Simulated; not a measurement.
# Pt(100) / 2 × (2 Rh(100), 2 Pt(100)) / Pt(100): do interface resistances add?, part 2 of 2

Aim: resistance against the number of bilayers, first Pt(100) / 2 × (2 Rh(100), 2 Pt(100)) / Pt(100).

unnamed code; plane-wave DFT, PBE, PAW files; ballistic transport by layer matching (Landauer), zero bias; PAW set soft_1 (the session's first sound run).

So far. Step 4 (With 4 films, bilayers 4): The conductance of the junction is 1.0e15 S/m², 8.0 % under the 1.1e15 S/m² of the last finished run, no more than the error estimates, leads' steps apart, of 5.2 and 6.2 % together. The estimate from the leads' steps, 74828 %, is larger still.

### 5. With 5 films, bilayers 5

The stack now holds 5 films; the k-mesh follows the cell, and the energies span -0.27 to 0.27 eV.

System of this step: Pt(100) / 5 × (2 Rh(100), 2 Pt(100)) / Pt(100). The cell holds 26 atoms: 16 Pt and 10 Rh. Its edges and angles: a = 2.773 Å, b = 2.773 Å, c = 49.256 Å, α = 90.0°, β = 90.0°, γ = 90.0°. It derives from Pt and Rh. Regions: lead, 8 atoms (8 Pt); films, 18 atoms (10 Rh and 8 Pt). The structure is stacked along c, and the current runs across the ab planes.

Input file input.yaml:

```yaml
crystal:
  lattice:
    - [2.7731313745, 0.0, 0.0]
    - [0.0, 2.7731313745, 0.0]
    - [0.0, 0.0, 49.2562461948]
  atoms:
    - { symbol: Pt, position: [0.0, 0.0, 0.0199050897] }
    - { symbol: Pt, position: [0.5, 0.5, 0.0597152692] }
    - { symbol: Pt, position: [0.0, 0.0, 0.0995254486] }
    - { symbol: Pt, position: [0.5, 0.5, 0.1393356281] }
    - { symbol: Rh, position: [0.0, 0.0, 0.1773925742] }
    - { symbol: Rh, position: [0.5, 0.5, 0.2136962871] }
    - { symbol: Pt, position: [0.0, 0.0, 0.2517532333] }
    - { symbol: Pt, position: [0.5, 0.5, 0.2915634127] }
[... 14 atom lines left out ...]
    - { symbol: Pt, position: [0.0, 0.0, 0.8606643719] }
    - { symbol: Pt, position: [0.5, 0.5, 0.9004745514] }
    - { symbol: Pt, position: [0.0, 0.0, 0.9402847308] }
    - { symbol: Pt, position: [0.5, 0.5, 0.9800949103] }
kpoints:
  mp_grid: { grid: [13, 13, 1] }
hamiltonian:
  xc: pbe
  pseudopotentials: { kind: paw, paw: { folder: soft_1 } }
scf:
  occupations: { method: fermi_dirac, width: 0.1 }
output:
  transmission:
    leads: [[0, 1]]
    kmesh: [26, 26]
    e_range: [-0.27, 0.27]
    de: 0.036
  write_potential: true
  write_density: true
  volumetric_format: npy
```

Launch:

```sh
> dft run input.yaml --threads 4 --pin off --max-ram 8192MiB --backend cpu --events-out ev --progress --plain --runs-dir out
```

Wall time 3.4 min (4 threads of Arm Neoverse V2, shared host); peak memory 3.2 GiB; 12 min of CPU time.

This step gave:

| Item | Value |
| --- | --- |
| free energy | -264425.1584 eV |
| energy at zero smearing | -264424.4865 eV |
| Fermi energy | 23.08 eV |
| ballistic conductance of the lead | 2.16e15 S/m² |
| estimated errors of the lead's conductance | 0, 5.1, 2.4 % (band edges, k-mesh, distance from neutral) |
| lead conductance per cell | 2.148 G₀ |
| conductance of the junction | 9.64e14 S/m² |
| junction conductance per cell | 0.9564 G₀ |
| estimated errors of the junction's conductance | 0.1, 2.8, 6.8, 889.7, 0.6 % (energy step, band edges, k-mesh, leads' steps, distance from neutral) |
| area resistance that the stack adds (contact term taken off, spin by spin) | 0.5758 fΩ m² |

Per spin. The transmission, zone mean by energy, zero at the Fermi level:

```tsv
energy (eV)	transmission, zone mean
-0.270	1.10
-0.234	1.15
-0.198	1.12
-0.162	1.10
-0.126	1.01
-0.090	1.01
-0.054	0.976
-0.018	0.962
0.018	0.977
0.054	0.932
0.090	0.833
0.126	0.817
0.162	0.857
0.198	0.765
0.234	0.763
0.270	0.693
```

The conductance of the junction is 9.6e14 S/m², 3.7 % under the 1.0e15 S/m² of the last finished run, within the error estimates, leads' steps apart, of 6.2 and 6.8 %. The estimate from the leads' steps, 890 %, is larger still.

### 6. The ladder

Times are for 4 threads of Arm Neoverse V2, shared host. The series side by side:

```tsv
no.	bilayers	area resistance that the stack adds (contact term taken off, spin by spin) (fΩ m²)	conductance of the junction (S/m²)	time	memory (GiB)
1	2	0.3869	1.18e15	2.5 min	1.2
2	3	0.4603	1.09e15	1.8 min	1.7
3	4	0.5389	1.00e15	2.6 min	2.4
4	5	0.5758	9.64e14	3.4 min	3.2
```

### 7. With 3 films

A repeat with a changed input, to see how far the result depends on it.

This step: plane-wave DFT, PBE, PAW files; ballistic transport by layer matching (Landauer), zero bias; changed: output.transmission.e_range = [-0.1, 0.1], output.transmission.de = 0.05; PAW set soft_1.

System of this step: Pt(100) / 3 × (2 Rh(100), 2 Pt(100)) / Pt(100). The cell holds 18 atoms: 12 Pt and 6 Rh. Cell: a = 2.773 Å, b = 2.773 Å, c = 34.260 Å, α = 90.0°, β = 90.0°, γ = 90.0°. It derives from Pt and Rh. Regions: lead, 8 atoms (8 Pt); films, 10 atoms (6 Rh and 4 Pt). The structure is stacked along c, and the current runs across the ab planes.

Input file input.yaml:

```yaml
crystal:
  lattice:
    - [2.7731313745, 0.0, 0.0]
    - [0.0, 2.7731313745, 0.0]
    - [0.0, 0.0, 34.2599077169]
  atoms:
    - { symbol: Pt, position: [0.0, 0.0, 0.0286179989] }
    - { symbol: Pt, position: [0.5, 0.5, 0.0858539966] }
    - { symbol: Pt, position: [0.0, 0.0, 0.1430899943] }
    - { symbol: Pt, position: [0.5, 0.5, 0.200325992] }
    - { symbol: Rh, position: [0.0, 0.0, 0.2550413265] }
    - { symbol: Rh, position: [0.5, 0.5, 0.3072359977] }
    - { symbol: Pt, position: [0.0, 0.0, 0.3619513322] }
    - { symbol: Pt, position: [0.5, 0.5, 0.4191873299] }
    - { symbol: Rh, position: [0.0, 0.0, 0.4739026644] }
    - { symbol: Rh, position: [0.5, 0.5, 0.5260973356] }
    - { symbol: Pt, position: [0.0, 0.0, 0.5808126701] }
    - { symbol: Pt, position: [0.5, 0.5, 0.6380486678] }
    - { symbol: Rh, position: [0.0, 0.0, 0.6927640023] }
    - { symbol: Rh, position: [0.5, 0.5, 0.7449586735] }
    - { symbol: Pt, position: [0.0, 0.0, 0.799674008] }
    - { symbol: Pt, position: [0.5, 0.5, 0.8569100057] }
    - { symbol: Pt, position: [0.0, 0.0, 0.9141460034] }
    - { symbol: Pt, position: [0.5, 0.5, 0.9713820011] }
kpoints:
  mp_grid: { grid: [13, 13, 1] }
hamiltonian:
  xc: pbe
  pseudopotentials: { kind: paw, paw: { folder: soft_1 } }
scf:
  occupations: { method: fermi_dirac, width: 0.1 }
output:
  transmission: { leads: [[0, 1]], kmesh: [26, 26], e_range: [-0.1, 0.1], de: 0.05 }
  write_potential: true
  write_density: true
  volumetric_format: npy
```

Elapsed: 50 s, on 4 threads; peak memory 1.8 GiB.

Numbers from this step:

```
free energy                  : -188714.4190 eV
energy at zero smearing      : -188713.9453 eV
Fermi energy                 : 23.12 eV
step of the lead's potential : 12 meV
```

Per spin. The transmission, zone mean by energy, zero at the Fermi level:

```tsv
energy (eV)	transmission, zone mean
-0.1000	1.13
-0.0500	1.13
0.0000	1.11
0.0500	1.01
0.1000	0.891
```

With these settings the solved energies don't cover or resolve the Fermi function, so the program prints no conductance.

### 8. Summary of results

| Property | Result |
| --- | --- |
| area resistance, 2 films | 0.387 fΩ m² |
| area resistance, 3 films | 0.460 fΩ m² |
| area resistance, 4 films | 0.539 fΩ m² |
| area resistance, 5 films | 0.576 fΩ m² |

What this shows: The stack adds 0.39 fΩ m² with 2 films and 0.58 fΩ m² with 5. From 3 to 5 films it grows by 25 %, though no single step exceeds the two runs' error estimates together. The last film adds 0.037 fΩ m², against 0.19 per film at the start: coherent reflections don't add like series resistors. Atoms sit on ideal sites and aren't relaxed. Spin-orbit coupling is left out, which matters for Pt. The program's estimate of the error from the leads' steps alone runs to 74828 %, although the steps are small; only longer leads would test it. Rh(100) is stretched by 3.1 % in plane to fit Pt(100), at its own atomic volume.

[Logs are printed without paths, hosts, clocks, repeated set-up lines and the standing remarks that a program may print on its own settings, such as how far it seeks lower states.]

[Hosts, paths, dates, database ids (printed as entryN), source tags and the programs' standing remarks are cut or masked in the printed files.]
